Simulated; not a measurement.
# BaAlCu in the AlB2 type: Migdal–Eliashberg transition temperature, part 2 of 2

Aim: the phonon-mediated transition temperature of BaAlCu in the AlB2 type at ambient pressure, over a range of μ*. The cell shown first is a relaxed one, from steps not shown here.

DFT PBEsol, scalar-relativistic, plane waves, PAW; PAW set soft_1.

So far, log mean phonon energy ħω_log (meV): step 2 (coupling and resistivity: q 3×3×2, k 6×6×4, scattering 8×8×8) 7.93.

The structure was built from a prototype and need not be the compound's stable phase.

**3. Resistivity: scattering mesh 18×18×12**

The next rung changes the scattering mesh, which samples the Fermi surface.

input.yaml reads:

```yaml
crystal:
  lattice:
    - [4.3104748046, -2.6741e-06, 0.0]
    - [-2.1552350864, 3.7329820202, 0.0]
    - [0.0, 0.0, 4.9457630848]
  atoms:
    - { symbol: Ba, position: [0.0, 0.0, 0.0] }
    - { symbol: Al, position: [0.3333333333, 0.6666666667, 0.5] }
    - { symbol: Cu, position: [0.6666666667, 0.3333333333, 0.5] }
kpoints:
  mp_grid: { grid: [6, 6, 4] }
hamiltonian:
  xc: pbesol
  pseudopotentials: { kind: paw, paw: { folder: soft_1 }, xc_functional: pbe }
scf:
  occupations: { method: methfessel_paxton, width: 0.2 }
output:
  eigenvalues: true
phonons:
  method: dfpt
  qmesh: [3, 3, 2]
  temperatures: { t_max: 1000, t_step: 50 }
  qpath:
    path:
      - [[0.0, 0.0, 0.0], [0.5, 0.0, 0.0], [0.33333333, 0.33333333, 0.0], [0.0, 0.0, 0.0], [0.0, 0.0, 0.5], [0.5, 0.0, 0.5], [0.33333333, 0.33333333, 0.5], [0.0, 0.0, 0.5]]
      - [[0.5, 0.0, 0.5], [0.5, 0.0, 0.0]]
      - [[0.33333333, 0.33333333, 0.5], [0.33333333, 0.33333333, 0.0]]
    npoints: 10
  electrical_resistivity:
    mesh: [18, 18, 12]
    temperatures: [20.0, 50.0, 77.0, 100.0, 150.0, 200.0, 300.0, 400.0, 600.0, 800.0]
  superconductivity: { mesh: [18, 18, 12] }
```

Command:

```bash
$ dft run input.yaml --threads 4 --pin off --max-ram 12288MiB --backend cpu --events-out ev --progress --plain --runs-dir out
```

Numbers of over 12 decimals in the logs are rounded to 6 here.

Log:

```text
[...]
Crystal: 3 atoms, lattice volume = 79.582 Å³
Basis set: ecut = 420 eV, 1511 PW (Γ), exchange–correlation on 60×60×72 points (8 copies of the dense FFT grid, shifted against one another)
Bands: 20, of which v1, the nominal top of the filled ones, is band 16 counted from 1 (15 counted from 0)
Symmetry: 12 space group operations
k-points: 21 of 144 (time reversal used)
[...]
SCF iter   1: F=—  HF=-12996.806538 eV  |F-HF|=—  |Δ(HF+E_count)|=         —  Δρ=8.62e-1  dr2=5.24e2  ethr=3.10e-3  ⟨swp⟩=9.0  Hψ=5768  notcnv=0
[...]
SCF iter  15: F=-12976.192188 eV  HF=-12976.192188 eV  |F-HF|=3.64e-12  |Δ(HF+E_count)|=    0.00e0  S|Δr|=    0.00e0  Δρ=1.04e-7  dr2=8.11e-12  ethr=1.00e-12  ⟨swp⟩=13.6  Hψ=2808  notcnv=0
SCF 1 converged in 15 iterations: F = -12976.192188 eV  dr2 = 8.11e-12
[...]
SCF iter   5: F=-12976.192188 eV  HF=-12976.192188 eV  |F-HF|=0.00e0  |Δ(HF+E_count)|=  3.64e-12  S|Δr|=    0.00e0  Δρ=2.50e-8  dr2=8.82e-13  ethr=1.00e-12  ⟨swp⟩=1.0  Hψ=924  notcnv=0
SCF 2 converged in 5 iterations: F = -12976.192188 eV  dr2 = 8.82e-13
[...]
NSCF: frozen V_eff on 21 k-points
[...]
Bands: 24, of which v1, the nominal top of the filled ones, is band 16 counted from 1 (15 counted from 0)
SCF iter   1: F=—  HF=-12996.806538 eV  |F-HF|=—  |Δ(HF+E_count)|=         —  Δρ=8.62e-1  dr2=5.24e2  ethr=3.10e-3  ⟨swp⟩=9.0  Hψ=3311  notcnv=0
[...]
SCF iter  15: F=-12976.192188 eV  HF=-12976.192188 eV  |F-HF|=3.64e-12  |Δ(HF+E_count)|=    0.00e0  S|Δr|=    0.00e0  Δρ=1.03e-7  dr2=8.03e-12  ethr=1.00e-12  ⟨swp⟩=2.0  Hψ=922  notcnv=0
SCF 3 converged in 15 iterations: F = -12976.192188 eV  dr2 = 8.03e-12
[...]
SCF converged after 15 iterations
[...]
Free energy (F): -12976.192188 eV
[...]
Internal energy: -12976.187002 eV  (E = F + TS)
E sigma→0 (E₀):  -12976.190891 eV
Entropy (-TS):   -0.005186 eV (-1.729 meV/atom)
Fermi energy:    8.388237 eV
[...]
--- Band table (eV; the first three rows and the last of 21) ---
  k-point 0: bands = [... 12 lower, 5.4460, 5.4460, 8.6818, 8.8132, 9.4533, 9.4533, 11.7651, 12.6238, ... 4 higher]
  k-point 1: bands = [... 12 lower, 5.4394, 5.4394, 6.9719, 9.8034, 9.8034, 10.2586, 11.5114, 11.5114, ... 4 higher]
  k-point 2: bands = [... 12 lower, 5.4291, 5.6022, 5.7250, 10.7566, 10.7566, 10.8848, 10.8848, 11.0430, ... 4 higher]
  k-point 20: bands = [... 12 lower, 5.3663, 5.5378, 5.7952, 7.7112, 8.4679, 9.1441, 12.5617, 13.2197, ... 4 higher]
[...]
ASR residual: 1.476e-4 → 0.000e0 eV/Å²; symmetrization residual: 3.346e-7 eV/Å²
  ASR residual per site (eV/Å²): 2.12e-5 1.34e-5 1.48e-4
  Γ frequencies (cm⁻¹): 0.00 0.00 0.00 88.71 89.44 89.44 165.19 248.84 248.84
--- Phonons (arbitrary-q DFPT): 6 irreducible q on the 3×3×2 mesh ---
[...]
interpolated dispersion: 93 rows × 9 modes
[...]
--- Electrical resistivity: potentials and phonons of a 3×3×2 supercell ---
[...]
at the Fermi level of each mesh (of a tensor a third of its trace):
[...]
18×18×12                     1.6036              4.1709    0.9122    0.9681           7.760
          9×9×6                     1.5453              4.2383    0.8906    0.9559           7.826
  resistivity on the deck's mesh, µΩ·cm:
[...]
20.00     9.2370e-1              no     7.3309e-1     7.3309e-1      1.3049e0        1.2170e0         9.4463e-1
     50.00      7.0193e0              no      5.9591e0      5.9591e0      9.1398e0        7.5607e0          6.9611e0
     77.00      1.3665e1              no      1.1756e1      1.1756e1      1.7484e1        1.4240e1          1.3536e1
    100.00      1.9403e1              no      1.6761e1      1.6761e1      2.4687e1        1.9999e1          1.9219e1
    150.00      3.1613e1              no      2.7361e1      2.7361e1      4.0117e1        3.2333e1          3.1313e1
    200.00      4.3528e1              no      3.7635e1      3.7635e1      5.5313e1        4.4487e1          4.3103e1
    300.00      6.7143e1              no      5.7822e1      5.7822e1      8.5787e1        6.8903e1          6.6436e1
    400.00      9.0854e1              no      7.7763e1      7.7763e1      1.1704e2        9.3835e1          8.9808e1
    600.00      1.3713e2              no      1.1485e2      1.1485e2      1.8169e2        1.4382e2          1.3521e2
    800.00      1.7929e2              no      1.4552e2      1.4552e2      2.4681e2        1.9170e2          1.7626e2
[...]
vibrations of 18 cells: unjudged by the run; compare a larger repeat
[...]
--- Superconductivity: potentials and phonons of a 3×3×2 supercell ---
           mesh         λ    ħω_log (meV)  μ* declared at (meV)
       18×18×12    0.9122           7.760               11.928
          9×9×6    0.8906           7.826               11.821
  λ by the species' shares of the modes' patterns: Ba 0.4738, Al 0.2091, Cu 0.2294
[...]
0.08      5.995         6.436         6.011         6.023         6.178         6.199          6.197
      0.10      5.399         5.756         5.255         5.265         5.420         5.437          5.436
      0.12      4.819         5.107         4.555         4.563         4.718         4.732          4.730
      0.13      4.535         4.793         4.226         4.234         4.388         4.401          4.398
      0.14      4.256         4.488         3.911         3.919         4.071         4.083          4.081
      0.16      3.716         3.901         3.324         3.331         3.480         3.491          3.488
      0.20      2.714         2.830         2.319         2.327         2.465         2.475          2.470
[...]
vibrations of 18 cells: unjudged by the run; compare a larger repeat
[...]
```

Elapsed: 12 min, on 4 threads of Arm Neoverse V1, shared host; peak memory 5.8 GiB.

This step gave:

* resistivity at 300 K: 67.14 μΩ cm, mean of the axes
* coupling constant λ: 0.9122
* density of states at the Fermi level: 1.604 states/eV a spin and cell
* log mean phonon energy ħω_log: 7.76 meV
* transport coupling constant λ_tr: 0.9921, 0.9921, 0.9202 (xx, yy, zz)
* Drude plasma energy: 4.44, 4.44, 3.572 eV (xx, yy, zz)
* resistivity times mean free path: 13.81, 13.81, 13.16 × 10⁻¹⁶ Ω m² (xx, yy, zz)
* second-moment phonon energy ħω₂: 11.93 meV

Transition temperatures:

```tsv
μ*	McMillan Tc (K)	Allen–Dynes Tc (K)	isotropic Fermi-surface Tc (K)	isotropic full bandwidth Tc (K)	anisotropic Fermi-surface Tc (K)	anisotropic full bandwidth Tc (K)	anisotropic narrow window Tc (K)
0.08	6	6.44	6.01	6.02	6.18	6.2	6.2
0.1	5.4	5.76	5.25	5.26	5.42	5.44	5.44
0.12	4.82	5.11	4.55	4.56	4.72	4.73	4.73
0.13	4.53	4.79	4.23	4.23	4.39	4.4	4.4
0.14	4.26	4.49	3.91	3.92	4.07	4.08	4.08
0.16	3.72	3.9	3.32	3.33	3.48	3.49	3.49
0.2	2.71	2.83	2.32	2.33	2.46	2.47	2.47
```

Between step 2 and this run (scattering mesh 18×18×12) the value for the log mean phonon energy ħω_log moves from 7.93 meV to 7.76 meV (-2 %).

**4. Resistivity: q 3×3×2, k 9×9×6, scattering 12×12×8**

The next rung changes the k mesh of the density and its response; the scattering mesh, which samples the Fermi surface.

input.yaml: that of step 3 with these lines changed.

```diff
@@ -10,3 +10,3 @@
 kpoints:
-  mp_grid: { grid: [6, 6, 4] }
+  mp_grid: { grid: [9, 9, 6] }
 hamiltonian:
@@ -29,4 +29,4 @@
   electrical_resistivity:
-    mesh: [18, 18, 12]
+    mesh: [12, 12, 8]
     temperatures: [20.0, 50.0, 77.0, 100.0, 150.0, 200.0, 300.0, 400.0, 600.0, 800.0]
-  superconductivity: { mesh: [18, 18, 12] }
+  superconductivity: { mesh: [12, 12, 8] }
```

Log:

```text
[...]
Crystal: 3 atoms, lattice volume = 79.582 Å³
Basis set: ecut = 420 eV, 1511 PW (Γ), exchange–correlation on 60×60×72 points (8 copies of the dense FFT grid, shifted against one another)
Bands: 20, of which v1, the nominal top of the filled ones, is band 16 counted from 1 (15 counted from 0)
Symmetry: 12 space group operations
k-points: 48 of 486 (time reversal used)
[...]
SCF iter   1: F=—  HF=-12996.826033 eV  |F-HF|=—  |Δ(HF+E_count)|=         —  Δρ=8.63e-1  dr2=5.26e2  ethr=3.10e-3  ⟨swp⟩=9.1  Hψ=13258  notcnv=0
[...]
SCF iter  15: F=-12976.186665 eV  HF=-12976.186665 eV  |F-HF|=0.00e0  |Δ(HF+E_count)|=  3.64e-12  S|Δr|=    0.00e0  Δρ=3.46e-8  dr2=1.19e-12  ethr=1.00e-12  ⟨swp⟩=13.6  Hψ=6110  notcnv=0
SCF 1 converged in 15 iterations: F = -12976.186665 eV  dr2 = 1.19e-12
[...]
SCF iter   5: F=-12976.186665 eV  HF=-12976.186665 eV  |F-HF|=0.00e0  |Δ(HF+E_count)|=    0.00e0  S|Δr|=    0.00e0  Δρ=7.82e-8  dr2=3.41e-12  ethr=1.00e-12  ⟨swp⟩=2.0  Hψ=1910  notcnv=0
SCF 2 converged in 5 iterations: F = -12976.186665 eV  dr2 = 3.41e-12
[...]
WARN: eigensolver did not converge in 3 slots of this pass, the one above among them; of largest residual over every band (k=12): 1 band(s) unlocked (lowest unlocked band 23, counted from 0; max residual 7.03e-5 eV among the unlocked bands, 7.03e-5 eV over every band); of lowest unlocked band (k=12): band 23
[...]
Bands: 24, of which v1, the nominal top of the filled ones, is band 16 counted from 1 (15 counted from 0)
SCF iter   1: F=—  HF=-12996.826033 eV  |F-HF|=—  |Δ(HF+E_count)|=         —  Δρ=8.63e-1  dr2=5.26e2  ethr=3.10e-3  ⟨swp⟩=9.1  Hψ=7586  notcnv=0
[...]
SCF iter  15: F=-12976.186665 eV  HF=-12976.186665 eV  |F-HF|=5.46e-12  |Δ(HF+E_count)|=  3.64e-12  S|Δr|=    0.00e0  Δρ=3.42e-8  dr2=1.17e-12  ethr=1.00e-12  ⟨swp⟩=2.0  Hψ=2041  notcnv=0
SCF 3 converged in 15 iterations: F = -12976.186665 eV  dr2 = 1.17e-12
[...]
SCF converged after 15 iterations
[...]
Free energy (F): -12976.186665 eV
[...]
Internal energy: -12976.182868 eV  (E = F + TS)
E sigma→0 (E₀):  -12976.185715 eV
Entropy (-TS):   -0.003797 eV (-1.266 meV/atom)
Fermi energy:    8.313649 eV
[...]
--- Band table (eV; the first three rows and the last of 48) ---
  k-point 0: bands = [... 12 lower, 5.4675, 5.4675, 8.6655, 8.8095, 9.4535, 9.4535, 11.7596, 12.6119, ... 4 higher]
  k-point 1: bands = [... 12 lower, 5.4646, 5.4646, 7.5615, 9.6100, 9.6100, 9.7574, 11.8721, 11.8721, ... 4 higher]
  k-point 2: bands = [... 12 lower, 5.4558, 5.4558, 6.4120, 10.0728, 10.0728, 10.7570, 11.2570, 11.2570, ... 4 higher]
  k-point 47: bands = [... 12 lower, 5.3873, 5.5534, 5.8310, 7.7402, 8.4477, 9.1298, 12.5581, 13.2006, ... 4 higher]
[...]
ASR residual: 3.848e-5 → 0.000e0 eV/Å²; symmetrization residual: 3.610e-7 eV/Å²
  ASR residual per site (eV/Å²): 1.04e-5 2.84e-6 3.85e-5
  Γ frequencies (cm⁻¹): 0.00 0.00 0.00 87.08 87.73 87.73 173.95 247.92 247.92
--- Phonons (arbitrary-q DFPT): 6 irreducible q on the 3×3×2 mesh ---
[...]
interpolated dispersion: 93 rows × 9 modes
[...]
--- Electrical resistivity: potentials and phonons of a 3×3×2 supercell ---
[...]
at the Fermi level of each mesh (of a tensor a third of its trace):
[...]
12×12×8                     1.4668              4.0467    0.8247    0.8597           7.737
          6×6×4                     1.5670              4.0670    0.8622    0.9267           8.401
  resistivity on the deck's mesh, µΩ·cm:
[...]
20.00      1.0872e0              no     5.8019e-1     5.8019e-1      2.1014e0        1.5187e0          1.1242e0
     50.00      8.2934e0              no      4.8259e0      4.8259e0      1.5228e1        9.0679e0          8.2064e0
     77.00      1.5983e1              no      9.6106e0      9.6106e0      2.8729e1        1.6850e1          1.5770e1
    100.00      2.2601e1              no      1.3814e1      1.3814e1      4.0176e1        2.3549e1          2.2285e1
    150.00      3.6655e1              no      2.2889e1      2.2889e1      6.4189e1        3.7877e1          3.6124e1
    200.00      5.0308e1              no      3.1853e1      3.1853e1      8.7218e1        5.1936e1          4.9564e1
    300.00      7.6999e1              no      4.9749e1      4.9749e1      1.3150e2        7.9777e1          7.5839e1
    400.00      1.0317e2              no      6.7690e1      6.7690e1      1.7413e2        1.0751e2          1.0158e2
    600.00      1.5269e2              no      1.0228e2      1.0228e2      2.5352e2        1.6144e2          1.5013e2
    800.00      1.9624e2              no      1.3286e2      1.3286e2      3.2302e2        2.1156e2          1.9256e2
[...]
vibrations of 18 cells: unjudged by the run; compare a larger repeat
[...]
--- Superconductivity: potentials and phonons of a 3×3×2 supercell ---
           mesh         λ    ħω_log (meV)  μ* declared at (meV)
        12×12×8    0.8247           7.737               12.054
          6×6×4    0.8622           8.401               12.418
  λ by the species' shares of the modes' patterns: Ba 0.4376, Al 0.1836, Cu 0.2035
[...]
0.08      5.046         5.362         4.924         4.921         5.085         5.087          5.095
      0.10      4.471         4.723         4.228         4.224         4.385         4.385          4.390
      0.12      3.917         4.116         3.591         3.592         3.745         3.748          3.748
      0.13      3.648         3.826         3.296         3.299         3.448         3.453          3.451
      0.14      3.387         3.544         3.016         3.023         3.165         3.173          3.169
      0.16      2.884         3.007         2.500         2.516         2.645         2.661          2.651
      0.20      1.979         2.051         1.644         1.678         1.777         1.810          1.790
[...]
not converged in the mesh (λ, the transition temperature): between neighbouring meshes, the two finest first, λ moves by 4.55 % and the anisotropic transition temperature over the full bandwidth at μ* = 0.13 by 25.08 %; converged means that the two finest part by at most 2.00 % and 5.00 %
  vibrations of 18 cells: unjudged by the run; compare a larger repeat
[...]
```

The job ended after 16 min (4 threads; peak memory 5.8 GiB; 63 min of CPU time).

This step gave:

```
zero point energy                                 : 0.06746 eV/cell
highest frequency, solved or plainly interpolated : 250.5 cm⁻¹
Debye temperature (second moment)                 : 261 K
resistivity at 300 K                              : 77 μΩ cm, mean of the axes
coupling constant λ                               : 0.8247
density of states at the Fermi level              : 1.467 states/eV a spin and cell
log mean phonon energy ħω_log                     : 7.737 meV
transport coupling constant λ_tr                  : 0.8806, 0.8806, 0.8181 (xx, yy, zz)
Drude plasma energy                               : 4.604, 4.604, 2.593 eV (xx, yy, zz)
resistivity times mean free path                  : 12.67, 12.67, 22.49 × 10⁻¹⁶ Ω m² (xx, yy, zz)
second-moment phonon energy ħω₂                   : 12.05 meV
```

Transition temperatures:

```tsv
μ*	McMillan Tc (K)	Allen–Dynes Tc (K)	isotropic Fermi-surface Tc (K)	isotropic full bandwidth Tc (K)	anisotropic Fermi-surface Tc (K)	anisotropic full bandwidth Tc (K)	anisotropic narrow window Tc (K)
0.08	5.05	5.36	4.92	4.92	5.08	5.09	5.09
0.1	4.47	4.72	4.23	4.22	4.39	4.39	4.39
0.12	3.92	4.12	3.59	3.59	3.75	3.75	3.75
0.13	3.65	3.83	3.3	3.3	3.45	3.45	3.45
0.14	3.39	3.54	3.02	3.02	3.17	3.17	3.17
0.16	2.88	3.01	2.5	2.52	2.64	2.66	2.65
0.2	1.98	2.05	1.64	1.68	1.78	1.81	1.79
```

The Eliashberg function α²F has structure finer than the step of the table below, so its rows give means over 1 meV, whole bins alone (the curve runs from 0.121 to 30.9 meV). Peaks (meV: height): α²F 5.9: 0.371, 8.4: 0.364, 9.6: 0.749, 11.3: 0.230, 19.5: 1.05, 27.1: 0.261, 30.7: 0.851; α²F tr 6.2: 0.370, 8.4: 0.419, 9.6: 0.877, 11.3: 0.288, 19.5: 1.50, 27.1: 0.321, 30.7: 0.953.

The Eliashberg function α²F by phonon energy; means over each step:

```tsv
phonon energy (meV)	α²F	α²F tr
1	0.00683	0.00225
2	0.0280	0.0165
3	0.0580	0.0450
4	0.117	0.0957
5	0.223	0.208
6	0.362	0.359
7	0.258	0.276
8	0.224	0.254
9	0.276	0.314
10	0.383	0.429
11	0.151	0.179
12	0.0585	0.0827
13	0.0228	0.0220
14	0.0250	0.0239
15	0.0299	0.0297
16	0.0440	0.0478
17	0.0678	0.0887
18	0.00156	0.00217
19	0.435	0.627
20	0.444	0.561
21	0.0688	0.0745
22	9.6e-4	1.0e-3
23	0	0
24	0	0
25	0	0
26	0.00625	0.00550
27	0.176	0.215
28	0.140	0.175
29	0.0715	0.0811
30	0.107	0.103
```

The Eliashberg function α²F has structure finer than the step of the table below, so its rows give means over 1 meV, whole bins alone (the curve runs from 0.121 to 30.9 meV). Peaks (meV: height): α²F 5.9: 0.371, 9.6: 0.749, 19.5: 1.05, 30.7: 0.851; Ba 5.7: 0.293, 8.4: 0.220, 9.6: 0.353, 19.3: 0.114; Al 19.5: 0.974, 27.1: 0.239, 30.7: 0.662; Cu 9.1: 0.177, 9.6: 0.372, 11.3: 0.142, 30.7: 0.183.

Table of Eliashberg function α²F by phonon energy; means over each step:

```tsv
phonon energy (meV)	α²F	Ba	Al	Cu
1	0.00683	0.00424	8.1e-4	0.00180
2	0.0280	0.0180	0.00309	0.00700
3	0.0580	0.0397	0.00572	0.0126
4	0.117	0.0888	0.00922	0.0189
5	0.223	0.176	0.0207	0.0260
6	0.362	0.284	0.0370	0.0412
7	0.258	0.204	0.0208	0.0326
8	0.224	0.160	0.00895	0.0549
9	0.276	0.130	0.00712	0.139
10	0.383	0.149	0.0128	0.222
11	0.151	0.0377	0.0168	0.0967
12	0.0585	0.0150	0.00754	0.0360
13	0.0228	0.00331	0.00322	0.0163
14	0.0250	0.00210	0.00349	0.0195
15	0.0299	0.00139	0.00370	0.0248
16	0.0440	9.9e-4	0.00417	0.0388
17	0.0678	6.8e-4	0.00360	0.0635
18	0.00156	4.7e-6	2.8e-5	0.00151
19	0.435	0.0524	0.382	0.00123
20	0.444	0.0291	0.412	0.00289
21	0.0688	0.00501	0.0629	9.4e-4
22	9.6e-4	9.9e-5	8.5e-4	2.2e-5
23	0	0	0	0
24	0	0	0	0
25	0	0	0	0
26	0.00625	6.0e-5	0.00562	5.6e-4
27	0.176	0.00364	0.161	0.0119
28	0.140	0.00271	0.122	0.0152
29	0.0715	0.00100	0.0585	0.0121
30	0.107	9.4e-4	0.0835	0.0223
```

Anisotropic full-bandwidth solution, weighted at the Fermi level. Gaps:

```tsv
mu*	T (K)	mean gap (meV)	5 % (meV)	95 % (meV)	mean Z
0.1	1.1	0.698	0.562	0.787	1.82
0.1	2.19	0.669	0.539	0.754	1.83
0.1	3.29	0.545	0.44	0.616	1.83
0.1	3.95	0.371	0.3	0.42	1.84
0.13	0.863	0.54	0.423	0.619	1.83
0.13	1.73	0.518	0.406	0.592	1.83
0.13	2.59	0.421	0.332	0.481	1.84
0.13	3.11	0.286	0.227	0.327	1.84
0.16	0.665	0.41	0.31	0.474	1.84
0.16	1.33	0.392	0.297	0.454	1.84
0.16	2	0.318	0.242	0.369	1.84
0.16	2.39	0.216	0.165	0.251	1.84
```

The dTc/da2F by phonon energy:

```tsv
phonon energy (meV)	dTc/da2F (K/meV)
1	-
2	4.10
3	4.06
4	3.77
5	3.47
6	3.18
7	2.93
8	2.71
9	2.51
10	2.33
11	2.17
12	2.03
13	1.91
14	1.79
15	1.69
16	1.60
17	1.51
18	1.44
19	1.36
20	1.30
21	1.24
22	1.18
23	1.13
24	1.09
25	1.03
26	0.995
27	0.956
28	0.919
29	0.885
30	0.852
```

Share of the Fermi-level states against lambda of a state:

```tsv
lambda of a state	share of the Fermi-level states
0.470	1.0e-4
0.509	9.0e-4
0.548	0.0022
0.587	0.06
0.626	0.0509
0.665	0.0322
0.704	0.0119
0.742	0.140
0.781	0.0629
0.820	0.119
0.859	0.149
0.898	0.0963
0.937	0.223
0.976	0.0237
1.010	0.0216
1.050	0.0038
1.090	0
1.130	0
1.170	0.0024
1.210	0
1.250	0
1.290	0
1.330	0
1.370	0
```

**5. Results**

| Item | Value |
| --- | --- |
| meshes | q 3×3×2, k 9×9×6, scattering 12×12×8 |
| coupling constant λ | 0.825 |
| log mean phonon energy ħω_log | 7.74 meV |
| Allen–Dynes Tc at μ* = 0.1 | 4.72 K |
| Allen–Dynes Tc at μ* = 0.13 | 3.83 K |
| anisotropic Eliashberg Tc at μ* = 0.1 | 4.39 K |
| anisotropic Eliashberg Tc at μ* = 0.13 | 3.45 K |

What this shows: In the last run (PBEsol, q 3×3×2, k 9×9×6, scattering 12×12×8), with λ = 0.82 and ħω_log = 7.74 meV, Tc at μ* = 0.13 is 3.6 K by McMillan's formula, 3.8 K by Allen and Dynes's and 3.5 K by the anisotropic Eliashberg equations. Raising μ* from 0.10 to 0.16 lowers the Allen–Dynes value from 4.7 to 3.0 K. The mean gap at a quarter of Tc gives 2Δ/k_B Tc = 3.63, against 3.53 in weak-coupling theory. The gap spreads from 0.42 to 0.62 meV over nine tenths of the Fermi surface. By the run's own test λ is not converged in the fine mesh: it moves by 5 % between the two finest. The run's transport test calls it not converged in the mesh; ρ(300 K) moves by 110 % in the component that moves most. In 3 of the runs shown, the last among them, the self-energy step met imaginary modes and the program fell back to plain Fourier phonons, a sign of a lattice near an instability that the q mesh may not hold. Over the runs, λ takes the values 0.805, 0.912 and 0.825, in the order shown. The structure is a hand-built model. The compound is a prototype filled by a generator; whether it can be made, and whether it orders so, was not tested. μ* is a typed number, phonons are harmonic, and spin fluctuations are left out; at μ* = 0.13 McMillan's formula turns 1 % in λ into about 2.3 % in Tc.

[Logs are printed without paths, hosts, clocks, repeated set-up lines and the standing remarks that a program may print on its own settings, such as how far it seeks lower states.]

[Hosts, paths, dates, database ids (printed as entryN), source tags and the programs' standing remarks are cut or masked in the printed files.]
